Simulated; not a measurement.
# HfO2 (P2_1/c): zone-centre modes under pressure

Aim: how do the optical modes of HfO2 (P2_1/c) move with volume?

Main program and level: unnamed code; DFT LDA, scalar-relativistic, plane waves, PAW; PAW set soft_1.

## (1) Set-up

The structure is monoclinic, space group P2_1/c (No. 14). Conventional cell: a = 5.118 Å, b = 5.186 Å, c = 5.284 Å, α = 90.00°, β = 99.35°, γ = 90.00°. O has 4 Hf at 2.14 to 2.25 Å nearest. Nearest to O lie 3 Hf at 2.03 to 2.12 Å. Nearest to Hf lie 7 O at 2.03 to 2.25 Å. Farther neighbours and most contacts between anions are not listed.

As a file:

```cif
data_structure
_symmetry_space_group_name_H-M 'P2_1/c'
_symmetry_Int_Tables_number 14
_cell_length_a 5.1180
_cell_length_b 5.1857
_cell_length_c 5.2841
_cell_angle_alpha 90.000
_cell_angle_beta 99.352
_cell_angle_gamma 90.000
_cell_volume 138.38
loop_
_atom_site_label
_atom_site_type_symbol
_atom_site_symmetry_multiplicity
_atom_site_Wyckoff_symbol
_atom_site_fract_x
_atom_site_fract_y
_atom_site_fract_z
_atom_site_occupancy
O1 O 4 e 0.44870 0.75810 0.48010 1
O2 O 4 e 0.07420 0.33160 0.34670 1
Hf1 Hf 4 e 0.27550 0.03970 0.20800 1
```

## (2) Bringing the structure to rest

Harmonic phonons are second derivatives at a point where the forces vanish, and they are wanted at zero stress, so atoms and cell are relaxed first.

input.yaml reads:

```yaml
crystal:
  lattice:
    - [5.118, 0.0, 0.0]
    - [0.0, 5.1857, 0.0]
    - [-0.8586630598, 0.0, 5.2138671406]
  atoms:
    - { symbol: O, position: [0.4487, 0.7581, 0.4801] }
    - { symbol: O, position: [0.5513, 0.2581, 0.0199] }
    - { symbol: O, position: [0.5513, 0.2419, 0.5199] }
    - { symbol: O, position: [0.4487, 0.7419, 0.9801] }
    - { symbol: O, position: [0.0742, 0.3316, 0.3467] }
    - { symbol: O, position: [0.9258, 0.8316, 0.1533] }
    - { symbol: O, position: [0.9258, 0.6684, 0.6533] }
    - { symbol: O, position: [0.0742, 0.1684, 0.8467] }
    - { symbol: Hf, position: [0.2755, 0.0397, 0.208] }
    - { symbol: Hf, position: [0.7245, 0.5397, 0.292] }
    - { symbol: Hf, position: [0.7245, 0.9603, 0.792] }
    - { symbol: Hf, position: [0.2755, 0.4603, 0.708] }
kpoints:
  mp_grid: { grid: [4, 4, 4] }
hamiltonian:
  xc: lda
  pseudopotentials: { kind: paw, paw: { folder: soft_1 }, xc_functional: pbe }
scf:
  occupations: { method: gaussian, width: 0.02 }
output:
  forces: true
  stress: true
  eigenvalues: true
  write_density: true
  write_potential: true
  elf: true
  volumetric_format: npy
relax:
  adjacent_minimum: "off"
  f_tol: 0.005
  max_steps: 80
  cell: { stress_tol: 0.05 }
```

Launch:

```console
$ dft run input.yaml --threads 8 --pin off --max-ram 20480MiB --backend cpu --events-out ev --progress --plain --runs-dir out
```

Numbers of over 12 decimals in the logs are rounded to 6 here.

The log of the run:

```text
Engine: dft, aarch64-unknown-linux-gnu
Pseudopotentials: kind: paw
Pseudopotential: O, paw, valence charge 6, recommended cutoff 420 eV (normal), soft_1/O.paw
Pseudopotential: Hf, paw, valence charge 26, recommended cutoff 420 eV (normal), soft_1/Hf.paw
Functional definition: SPW92
  exchange = slater_x
  correlation = pw_c
Crystal: 12 atoms, lattice volume = 138.378 Å³
Basis set: ecut = 420 eV, 2699 PW (Γ)
Bands: 92, of which v1, the nominal top of the filled ones, is band 76 counted from 1 (75 counted from 0)
Symmetry: 4 space group operations
Space group: P21/c (ITA 14), of the structure as read, at distance tolerance 5.2e-5 Å
k-points: 30 of 64
Non-local potential: O, projectors of the file, l = 0: 2, l = 1: 2, l = 2: 1
Non-local potential: Hf, projectors of the file, l = 0: 3, l = 1: 2, l = 2: 2, l = 3: 3
PAW form: soft (Blöchl's): semilocal exchange-correlation on the pseudo side does not see the compensation charge
PAW frozen core: O, regenerated for the run's functional, and the local potential with it (the file was generated under x = pbe(κ = 0.804, μ = 0.219515), c = pbe(β = 0.066725))
PAW frozen core: Hf, regenerated for the run's functional, and the local potential with it (the file was generated under x = pbe(κ = 0.804, μ = 0.219515), c = pbe(β = 0.066725))
PAW one-centre angular grid: O, 110 points (default); XC on 64 Gauss nodes
PAW one-centre angular grid: Hf, 590 points (default); XC on 64 Gauss nodes
Initial density: superposition of atomic densities (chi_scale 0.1, normalization cell, long waves kept (reshape's long-wave potential 0.02 eV rms))
Initial wavefunctions: pseudopotential atomic-orbital guess
Functional: x = slater, c = lda
SCF iter   1: F=—  HF=-66378.474153 eV  |F-HF|=—  |Δ(HF+E_count)|=         —  Δρ=9.30e-2  dr2=9.94e0  ethr=3.10e-3  ⟨swp⟩=6.0  Hψ=8434  notcnv=0  defer=114
preconditioner: auto → Resta (q_TF=auto, 2.771 Å⁻¹)  ε∞=4.9  [insulator: Δε(μ)=3.003 eV  Ē_g=19.161 eV  σ=0.020 eV  W_gap=1.00  n_scr=52 (ndim 8)  ℏωp=37.9 eV  f_vac=0.008  D(μ)=0.00/eV (n_scr^D=0)  ε∞_Penn≈4.9]
SCF iter   2: F=—  HF=-66375.985878 eV  |F-HF|=—  |Δ(HF+E_count)|=    2.49e0  Δρ=4.07e-2  dr2=2.19e0  ethr=3.10e-3  ⟨swp⟩=2.9  Hψ=5609  notcnv=0  defer=297
SCF iter   3: F=—  HF=-66375.274900 eV  |F-HF|=—  |Δ(HF+E_count)|=   7.11e-1  Δρ=2.20e-2  dr2=6.96e-1  ethr=1.44e-3  ⟨swp⟩=2.0  Hψ=4318  notcnv=0  defer=297
SCF iter   4: F=—  HF=-66375.064292 eV  |F-HF|=—  |Δ(HF+E_count)|=   2.11e-1  Δρ=7.48e-3  dr2=5.64e-2  ethr=4.58e-4  ⟨swp⟩=3.0  Hψ=5077  notcnv=0  defer=297
SCF iter   5: F=—  HF=-66375.079988 eV  |F-HF|=—  |Δ(HF+E_count)|=   1.57e-2  Δρ=3.72e-3  dr2=1.95e-2  ethr=3.71e-5  ⟨swp⟩=2.0  Hψ=4632  notcnv=0  defer=303
SCF iter   6: F=—  HF=-66375.067960 eV  |F-HF|=—  |Δ(HF+E_count)|=   1.20e-2  Δρ=6.88e-4  dr2=7.29e-4  ethr=1.29e-5  ⟨swp⟩=2.0  Hψ=4940  notcnv=0  defer=303
SCF iter   7: F=—  HF=-66375.068794 eV  |F-HF|=—  |Δ(HF+E_count)|=   8.33e-4  Δρ=4.25e-4  dr2=2.40e-4  ethr=4.79e-7  ⟨swp⟩=2.0  Hψ=4763  notcnv=0  defer=303
SCF iter   8: F=—  HF=-66375.068774 eV  |F-HF|=—  |Δ(HF+E_count)|=   1.98e-5  Δρ=3.63e-4  dr2=1.39e-4  ethr=1.58e-7  ⟨swp⟩=2.0  Hψ=4244  notcnv=0  defer=303
SCF iter   9: F=—  HF=-66375.068740 eV  |F-HF|=—  |Δ(HF+E_count)|=   3.34e-5  Δρ=4.76e-5  dr2=2.83e-6  ethr=9.12e-8  ⟨swp⟩=2.0  Hψ=4243  notcnv=0  defer=303
SCF iter  10: F=—  HF=-66375.068738 eV  |F-HF|=—  |Δ(HF+E_count)|=   2.62e-6  Δρ=8.44e-6  dr2=1.00e-7  ethr=1.86e-9  ⟨swp⟩=2.0  Hψ=4915  notcnv=0  defer=303
SCF iter  11: F=-66375.068738 eV  HF=-66375.068738 eV  |F-HF|=2.47e-10  |Δ(HF+E_count)|=   2.15e-8  Δρ=2.29e-6  dr2=7.92e-9  ethr=6.58e-11  ⟨swp⟩=16.3  Hψ=22503  notcnv=0
SCF 1 converged in 11 iterations: F = -66375.068738 eV  dr2 = 7.92e-9
  greatest PAW one-centre occupation: 0.999 electrons in one spin orbital (limit 2), on the Hf atom at site 11 (counted from 0), in its partial waves of l = 3
relax step   1: F+E_penalty+E_count = -66375.06873778 eV  Δ(F+E_penalty+E_count) = +0.000e0 eV  max|allowed force component| = 3.767e-1 eV/Å  Δτ_max = 0.0000 Å  P = -7.755 GPa  Ω = 138.378 Å³  (11 SCF iters, dr2 threshold 1.00e-7 eV, accepted)
Crystal: 12 atoms, lattice volume = 132.787 Å³
Basis set: ecut = 420 eV, 2585 PW (Γ)
Initial density: handed on by an earlier stage of this run
Initial wavefunctions: those handed on with the density
iter 1 solved again at ethr=6.68e-5 eV; its pass at ethr=3.10e-3 eV (dr2=1.02e-1 eV) is discarded
SCF iter   1: F=—  HF=-66375.243779 eV  |F-HF|=—  |Δ(HF+E_count)|=         —  Δρ=1.06e-2  dr2=1.02e-1  ethr=6.68e-5  ⟨swp⟩=4.1  Hψ=11743  notcnv=0
preconditioner: auto → Resta (q_TF=auto, 2.790 Å⁻¹)  ε∞=5.5  [insulator: Δε(μ)=3.809 eV  Ē_g=18.261 eV  σ=0.020 eV  W_gap=1.00  n_scr=48 (ndim 8)  ℏωp=38.7 eV  f_vac=0.061  D(μ)=0.00/eV (n_scr^D=0)  ε∞_Penn≈5.5]
SCF iter   2: F=—  HF=-66375.215223 eV  |F-HF|=—  |Δ(HF+E_count)|=   2.86e-2  Δρ=4.93e-3  dr2=2.32e-2  ethr=6.68e-5  ⟨swp⟩=3.9  Hψ=5543  notcnv=0
SCF iter   3: F=—  HF=-66375.207054 eV  |F-HF|=—  |Δ(HF+E_count)|=   8.17e-3  Δρ=1.53e-3  dr2=2.63e-3  ethr=1.53e-5  ⟨swp⟩=3.1  Hψ=5862  notcnv=0
SCF iter   4: F=—  HF=-66375.206509 eV  |F-HF|=—  |Δ(HF+E_count)|=   5.45e-4  Δρ=6.98e-4  dr2=5.31e-4  ethr=1.73e-6  ⟨swp⟩=2.0  Hψ=5520  notcnv=0
SCF iter   5: F=—  HF=-66375.206345 eV  |F-HF|=—  |Δ(HF+E_count)|=   1.64e-4  Δρ=3.91e-4  dr2=1.87e-4  ethr=3.49e-7  ⟨swp⟩=2.0  Hψ=4439  notcnv=0
SCF iter   6: F=—  HF=-66375.206295 eV  |F-HF|=—  |Δ(HF+E_count)|=   5.02e-5  Δρ=1.29e-4  dr2=2.76e-5  ethr=1.23e-7  ⟨swp⟩=2.0  Hψ=4497  notcnv=0
SCF iter   7: F=—  HF=-66375.206293 eV  |F-HF|=—  |Δ(HF+E_count)|=   2.06e-6  Δρ=5.00e-5  dr2=3.71e-6  ethr=1.81e-8  ⟨swp⟩=2.0  Hψ=3428  notcnv=0
SCF iter   8: F=-66375.206292 eV  HF=-66375.206292 eV  |F-HF|=4.69e-7  |Δ(HF+E_count)|=   2.92e-7  Δρ=2.00e-5  dr2=4.89e-7  ethr=7.89e-10  ⟨swp⟩=11.9  Hψ=26919  notcnv=0
SCF 2 converged in 8 iterations: F = -66375.206292 eV  dr2 = 4.89e-7
  greatest PAW one-centre occupation: 0.999 electrons in one spin orbital (limit 2), on the Hf atom at site 10 (counted from 0), in its partial waves of l = 3
relax step   2: F+E_penalty+E_count = -66375.20629183 eV  Δ(F+E_penalty+E_count) = -1.376e-1 eV  max|allowed force component| = 2.480e-1 eV/Å  Δτ_max = 0.0345 Å  P = +1.866 GPa  Ω = 132.787 Å³  energy of the carried Pulay correction = +2.491e-2 eV  (8 SCF iters, dr2 threshold 1.20e-6 eV, accepted)
Crystal: 12 atoms, lattice volume = 133.799 Å³
Basis set: ecut = 420 eV, 2609 PW (Γ)
iter 1 solved again at ethr=8.40e-6 eV; its pass at ethr=3.10e-3 eV (dr2=1.28e-2 eV) is discarded
[...]
SCF 3 converged in 7 iterations: F = -66375.228060 eV  dr2 = 1.20e-7
relax step   3: F+E_penalty+E_count = -66375.22806043 eV  Δ(F+E_penalty+E_count) = -2.177e-2 eV  max|allowed force component| = 8.113e-2 eV/Å  Δτ_max = 0.0137 Å  P = +0.213 GPa  Ω = 133.799 Å³  energy of the carried Pulay correction = +2.032e-2 eV  (7 SCF iters, dr2 threshold 1.20e-6 eV, accepted)
[... from here on, the SCF cycles and remarks between the steps are left out ...]
relax step   4: F+E_penalty+E_count = -66375.23071364 eV  Δ(F+E_penalty+E_count) = -2.653e-3 eV  max|allowed force component| = 4.865e-2 eV/Å  Δτ_max = 0.0217 Å  P = -0.038 GPa  Ω = 133.779 Å³  energy of the carried Pulay correction = +2.041e-2 eV  (5 SCF iters, dr2 threshold 7.08e-7 eV, accepted)
relax step   5: F+E_penalty+E_count = -66375.23326254 eV  Δ(F+E_penalty+E_count) = -2.549e-3 eV  max|allowed force component| = 3.057e-2 eV/Å  Δτ_max = 0.0265 Å  P = -0.049 GPa  Ω = 133.631 Å³  energy of the carried Pulay correction = +2.108e-2 eV  (6 SCF iters, dr2 threshold 2.44e-7 eV, accepted)
relax step   6: F+E_penalty+E_count = -66375.23356211 eV  Δ(F+E_penalty+E_count) = -2.996e-4 eV  max|allowed force component| = 9.743e-3 eV/Å  Δτ_max = 0.0034 Å  P = +0.003 GPa  Ω = 133.630 Å³  energy of the carried Pulay correction = +2.109e-2 eV  (6 SCF iters, dr2 threshold 9.59e-8 eV, accepted)
relax step   7: F+E_penalty+E_count = -66375.23359008 eV  Δ(F+E_penalty+E_count) = -2.796e-5 eV  max|allowed force component| = 7.660e-4 eV/Å  Δτ_max = 0.0009 Å  P = +0.000 GPa  Ω = 133.631 Å³  energy of the carried Pulay correction = +2.109e-2 eV  (6 SCF iters, dr2 threshold 5.93e-9 eV, accepted)
relax step   8: F+E_penalty+E_count = -66375.21553092 eV  Δ(F+E_penalty+E_count) = +1.806e-2 eV  max|allowed force component| = 2.234e-3 eV/Å  Δτ_max = 0.0000 Å  P = -0.230 GPa  Ω = 133.631 Å³  stress off target by 2.49e-1 GPa  SCF on the basis re-selected at this cell (its energy is not comparable with the rows above)  (7 SCF iters)
relax step   9: F+E_penalty+E_count = -66375.21637943 eV  Δ(F+E_penalty+E_count) = -8.485e-4 eV  max|allowed force component| = 5.091e-3 eV/Å  Δτ_max = 0.0046 Å  P = +0.017 GPa  Ω = 133.468 Å³  energy of the carried Pulay correction = +7.388e-4 eV  (5 SCF iters, dr2 threshold 1.54e-7 eV, accepted)
relax step  10: F+E_penalty+E_count = -66375.21637446 eV  Δ(F+E_penalty+E_count) = +4.968e-6 eV  max|allowed force component| = 2.204e-3 eV/Å  Δτ_max = 0.0005 Å  P = +0.001 GPa  Ω = 133.471 Å³  energy of the carried Pulay correction = +7.308e-4 eV  (6 SCF iters, dr2 threshold 1.62e-9 eV, accepted)
iter 1 solved again at ethr=5.60e-8 eV; its pass at ethr=3.10e-3 eV (dr2=8.51e-5 eV) is discarded
SCF iter   1: F=—  HF=-66375.215816 eV  |F-HF|=—  |Δ(HF+E_count)|=         —  Δρ=9.54e-6  dr2=1.78e-8  ethr=5.60e-8  ⟨swp⟩=4.2  Hψ=19312  notcnv=0
preconditioner: auto → Resta (q_TF=auto, 2.788 Å⁻¹)  ε∞=5.5  [insulator: Δε(μ)=3.945 eV  Ē_g=18.207 eV  σ=0.020 eV  W_gap=1.00  n_scr=48 (ndim 8)  ℏωp=38.6 eV  f_vac=0.066  D(μ)=0.00/eV (n_scr^D=0)  ε∞_Penn≈5.5]
SCF iter   2: F=—  HF=-66375.215819 eV  |F-HF|=—  |Δ(HF+E_count)|=   3.21e-6  Δρ=4.87e-6  dr2=8.05e-9  ethr=1.17e-11  ⟨swp⟩=4.3  Hψ=7756  notcnv=0
SCF iter   3: F=—  HF=-66375.215819 eV  |F-HF|=—  |Δ(HF+E_count)|=  3.64e-10  Δρ=2.38e-6  dr2=1.11e-9  ethr=5.29e-12  ⟨swp⟩=3.0  Hψ=5145  notcnv=0
SCF iter   4: F=-66375.215819 eV  HF=-66375.215819 eV  |F-HF|=8.73e-11  |Δ(HF+E_count)|=  3.35e-10  Δρ=2.64e-7  dr2=6.84e-11  ethr=1.00e-12  ⟨swp⟩=7.6  Hψ=18192  notcnv=0
SCF 11 converged in 4 iterations: F = -66375.215819 eV  dr2 = 6.84e-11
relax step  11: F+E_penalty+E_count = -66375.21581918 eV  Δ(F+E_penalty+E_count) = +5.553e-4 eV  max|allowed force component| = 2.209e-3 eV/Å  Δτ_max = 0.0000 Å  P = -0.004 GPa  Ω = 133.471 Å³  stress off target by 9.70e-3 GPa  SCF on the basis re-selected at this cell (its energy is not comparable with the rows above)  (4 SCF iters)
basis re-selected at this cell: Δ(F+E_penalty+E_count) = +5.553e-4 eV, ΔP = -0.005 GPa vs the last step (what re-selecting the basis moved, of the pressure what is left beyond the Pulay correction that the steps carried, after the strain that the cell walked since its last selection, with what the two solves' SCF thresholds leave and, on support functions, any second-order correction that the steps lacked; it is no m [...]
SCF converged after 4 iterations
Free energy (F): -66375.215819 eV
Harris-Foulkes:  -66375.215819 eV  (|F-HF|=8.73e-11)
Internal energy: -66375.215819 eV  (E = F + TS)
E sigma→0 (E₀):  -66375.215819 eV
Fermi energy:    15.190682 eV
--- Per-component energies (eV) ---
  E_band       = -114.224404
  E_kinetic    = 2975.527258
  E_local      = -29208.694724  (includes V_loc(G=0)·N_el)
  E_nonlocal   = 749.531666
  E_hartree    = 13882.119964
  E_xc         = -1622.566439
  E_vxc        = -1746.634719  (∫ρ·V_xc dr)
  E_paw        = -31047.418709  (= ΣΔE_a)
  E_vpaw       = -648.200735  (= ΣTr[D̂ρ^β])
  E_aug_tail   = 0.006712  (compensation charges beyond the density's cutoff)
  E_ewald      = -22114.325271
  E_core_change = 10.603724  (= ΣΔE_core)
  E_smearing   = -0.000000  (= −TS)
  E_closure    = 0.000000  (closes the sum)
  Σ components = -66375.215819   (vs F -66375.215819, Δ=0.00e0)
--- Forces (eV/Å), atoms counted from 1 ---
  atom   1  O     -0.00044777     0.00135797    -0.00036073
  atom   2  O      0.00044777     0.00135797     0.00036073
  atom   3  O      0.00044777    -0.00135797     0.00036073
  atom   4  O     -0.00044777    -0.00135797    -0.00036073
  atom   5  O      0.00019539    -0.00078001    -0.00062622
  atom   6  O     -0.00019539    -0.00078001     0.00062622
  atom   7  O     -0.00019539     0.00078001     0.00062622
  atom   8  O      0.00019539     0.00078001    -0.00062622
  atom   9  Hf    -0.00220940    -0.00003959    -0.00137135
  atom  10  Hf     0.00220940    -0.00003959     0.00137135
  atom  11  Hf     0.00220940     0.00003959     0.00137135
  atom  12  Hf    -0.00220940     0.00003959    -0.00137135
  max |Σ_I F_I| component: 8.67e-19 eV/Å
--- Stress (GPa, compression-positive) ---
       -0.009078       0.000000       0.002638
        0.000000      -0.004417       0.000000
        0.002638       0.000000       0.001521
  P = ⅓ Tr σ = -0.0040 GPa (-0.040 kbar)
--- Band table (eV; the first three rows and the last of 30) ---
  k-point 0: bands = [... 72 lower, 12.6054, 12.7549, 13.0572, 13.2184, 17.6221, 18.3583, 18.4379, 18.7364, ... 12 higher]
  k-point 1: bands = [... 72 lower, 12.3755, 12.6673, 12.8735, 13.0312, 17.7323, 18.1221, 18.3526, 18.7699, ... 12 higher]
  k-point 2: bands = [... 72 lower, 12.3374, 12.3374, 12.7440, 12.7440, 17.9035, 17.9035, 18.4600, 18.4600, ... 12 higher]
  k-point 29: bands = [... 72 lower, 12.1038, 12.1038, 12.5043, 12.5043, 17.7658, 17.7658, 18.4772, 18.4772, ... 12 higher]
--- Relaxed structure (9 steps of the walk, 9 accepted, 2 SCFs on fresh bases) ---
  F+E_penalty+E_count = -66375.21581918 eV   max|allowed force component| = 2.209e-3 eV/Å   (the final SCF, on the basis selected at the relaxed cell)
  cell:  # Å, volume = 133.4706 Å³
    - [5.047799, 0, -0.010334]
    - [0, 5.140612, 0]
    - [-0.857413, 0, 5.145372]
  atoms:
    - { symbol: O, position: [0.446270, 0.758489, 0.481267] }
    - { symbol: O, position: [0.553730, 0.258489, 0.018733] }
    - { symbol: O, position: [0.553730, 0.241511, 0.518733] }
    - { symbol: O, position: [0.446270, 0.741511, 0.981267] }
    - { symbol: O, position: [0.072897, 0.340843, 0.337769] }
    - { symbol: O, position: [0.927103, 0.840843, 0.162231] }
    - { symbol: O, position: [0.927103, 0.659157, 0.662231] }
    - { symbol: O, position: [0.072897, 0.159157, 0.837769] }
    - { symbol: Hf, position: [0.277776, 0.042760, 0.208357] }
    - { symbol: Hf, position: [0.722224, 0.542760, 0.291643] }
    - { symbol: Hf, position: [0.722224, 0.957240, 0.791643] }
    - { symbol: Hf, position: [0.277776, 0.457240, 0.708357] }
```

The job ended after 86 s (8 threads of Arm Neoverse N1, shared host; peak memory 0.96 GiB; 11 min of CPU time).

The steps of the relaxation:

```csv
step,energy less that of the first step (eV),largest force component (eV/Å),pressure (GPa),volume (Å³)
1,0.0000,0.3767,-7.76,138.38
2,-0.1376,0.2480,1.87,132.79
3,-0.1593,0.0811,0.21,133.80
4,-0.1620,0.0486,-0.04,133.78
5,-0.1645,0.0306,-0.05,133.63
6,-0.1648,0.0097,0.00,133.63
7,-0.1649,0.0008,0.00,133.63
8*,-0.1468,0.0022,-0.23,133.63
9,-0.1476,0.0051,0.02,133.47
10,-0.1476,0.0022,0.00,133.47
11*,-0.1471,0.0022,0.00,133.47
```

Relaxation steps marked * repeat the geometry before them on a plane-wave basis chosen anew for their cell, so energy and pressure can jump there.

The run keeps the 4 symmetry operations that it works with, so distortions that break them were not tested.

```csv
cell as run,before,after,change
a (Å),5.118,5.048,-1.4 %
b (Å),5.186,5.141,-0.9 %
c (Å),5.284,5.216,-1.3 %
β (°),99.35,99.58,+0.2 %
volume (Å³/atom),11.53,11.12,-3.5 %
```

The atoms that moved most (Å, as changes of fractional coordinates times the final cell):

```csv
atom,dx,dy,dz,length
O5,0.001,0.048,-0.046,0.066
O8,0.001,-0.048,-0.046,0.066
O7,-0.001,-0.048,0.046,0.066
O6,-0.001,0.048,0.046,0.066
Hf12,0.011,-0.016,0.002,0.019
Hf9,0.011,0.016,0.002,0.019
Hf10,-0.011,0.016,-0.002,0.019
Hf11,-0.011,-0.016,-0.002,0.019
```

A gap read on the k-mesh alone can miss the band edges.

This step gave:

* pressure: -0.003991 GPa
* gap on the k-mesh: 3.945 eV
* volume per atom: 11.12 Å³

Valence density in the ac plane at fractional y = 0.242, with atoms of O within 0.2 Å of it. It is the smooth field of the valence electrons, not physical close to the nuclei.

Values in e/Å³, 14 rows by 14 columns, each cell a mean:
```
0.8 1.2 0.9 0.4 0.3 0.5 1.7 4.1 3.4 1.2 0.3 0.1 0.1 0.3
2.3 3.2 1.9 0.6 0.3 0.3 0.7 1.0 0.8 0.4 0.2 0.1 0.2 0.7
2.6 3.2 1.7 0.6 0.3 0.2 0.3 0.3 0.2 0.2 0.1 0.1 0.3 0.9
1.1 1.3 0.8 0.5 0.3 0.2 0.2 0.3 0.3 0.2 0.1 0.1 0.2 0.5
0.3 0.4 0.3 0.3 0.3 0.3 0.5 1.0 1.2 0.7 0.3 0.1 0.1 0.2
0.1 0.2 0.2 0.2 0.2 0.4 1.3 3.8 4.4 2.0 0.5 0.1 0.1 0.1
0.2 0.3 0.3 0.2 0.2 0.6 2.3 6.7 6.6 2.5 0.5 0.1 0.1 0.1
0.7 1.0 0.7 0.4 0.2 0.5 1.8 4.3 3.6 1.3 0.3 0.1 0.1 0.3
1.7 2.3 1.4 0.6 0.3 0.4 0.7 1.1 0.9 0.4 0.2 0.1 0.2 0.5
1.9 2.4 1.4 0.6 0.4 0.3 0.3 0.3 0.2 0.2 0.1 0.1 0.2 0.7
0.9 1.1 0.7 0.5 0.4 0.3 0.2 0.3 0.3 0.2 0.1 0.1 0.2 0.4
0.3 0.3 0.3 0.4 0.4 0.3 0.5 0.9 1.1 0.7 0.3 0.1 0.1 0.2
0.1 0.2 0.2 0.2 0.3 0.4 1.3 3.6 4.2 1.9 0.5 0.1 0.1 0.1
0.2 0.3 0.3 0.2 0.2 0.6 2.3 6.7 6.6 2.5 0.5 0.1 0.1 0.1
```
Columns run along a (5.0 Å), rows up along c (5.2 Å). Atoms in or near the plane, at fractional coordinates: O at (0.55, 0.02), O at (0.55, 0.52).

ELF in the ac plane at fractional y = 0.242, with atoms of O within 0.2 Å of it. It is the smooth field of the valence electrons, not physical close to the nuclei.

Values, 14 rows by 14 columns, each cell a mean:
```
0.74 0.79 0.73 0.42 0.15 0.46 0.79 0.73 0.76 0.77 0.46 0.10 0.16 0.53
0.79 0.77 0.78 0.49 0.13 0.24 0.62 0.74 0.68 0.44 0.15 0.08 0.36 0.74
0.79 0.78 0.73 0.37 0.11 0.09 0.19 0.26 0.19 0.10 0.05 0.08 0.43 0.77
0.77 0.74 0.50 0.21 0.12 0.08 0.11 0.22 0.28 0.24 0.11 0.07 0.29 0.66
0.44 0.36 0.18 0.11 0.10 0.14 0.43 0.69 0.74 0.68 0.40 0.10 0.11 0.32
0.10 0.10 0.09 0.07 0.09 0.37 0.75 0.72 0.70 0.80 0.63 0.20 0.04 0.07
0.30 0.40 0.35 0.17 0.14 0.54 0.78 0.49 0.52 0.79 0.65 0.20 0.05 0.13
0.70 0.76 0.69 0.37 0.14 0.48 0.79 0.71 0.74 0.77 0.47 0.11 0.14 0.47
0.80 0.80 0.76 0.41 0.11 0.24 0.61 0.74 0.68 0.47 0.17 0.07 0.32 0.70
0.80 0.80 0.67 0.30 0.11 0.10 0.19 0.27 0.21 0.11 0.05 0.08 0.39 0.74
0.74 0.69 0.40 0.20 0.17 0.11 0.10 0.21 0.27 0.24 0.12 0.07 0.26 0.61
0.39 0.29 0.15 0.15 0.16 0.14 0.38 0.68 0.74 0.68 0.41 0.10 0.09 0.28
0.08 0.09 0.08 0.08 0.10 0.32 0.75 0.74 0.72 0.80 0.63 0.19 0.04 0.06
0.33 0.43 0.36 0.17 0.13 0.52 0.79 0.50 0.52 0.79 0.65 0.20 0.05 0.14
```
Columns run along a (5.0 Å), rows up along c (5.2 Å). Atoms in or near the plane, at fractional coordinates: O at (0.55, 0.02), O at (0.55, 0.52).

(Part 1 of 4 ends here.)

[Logs are printed without paths, hosts, clocks, repeated set-up lines and the standing remarks that a program may print on its own settings, such as how far it seeks lower states.]

[Hosts, paths, dates, database ids (printed as entryN), source tags and the programs' standing remarks are cut or masked in the printed files.]
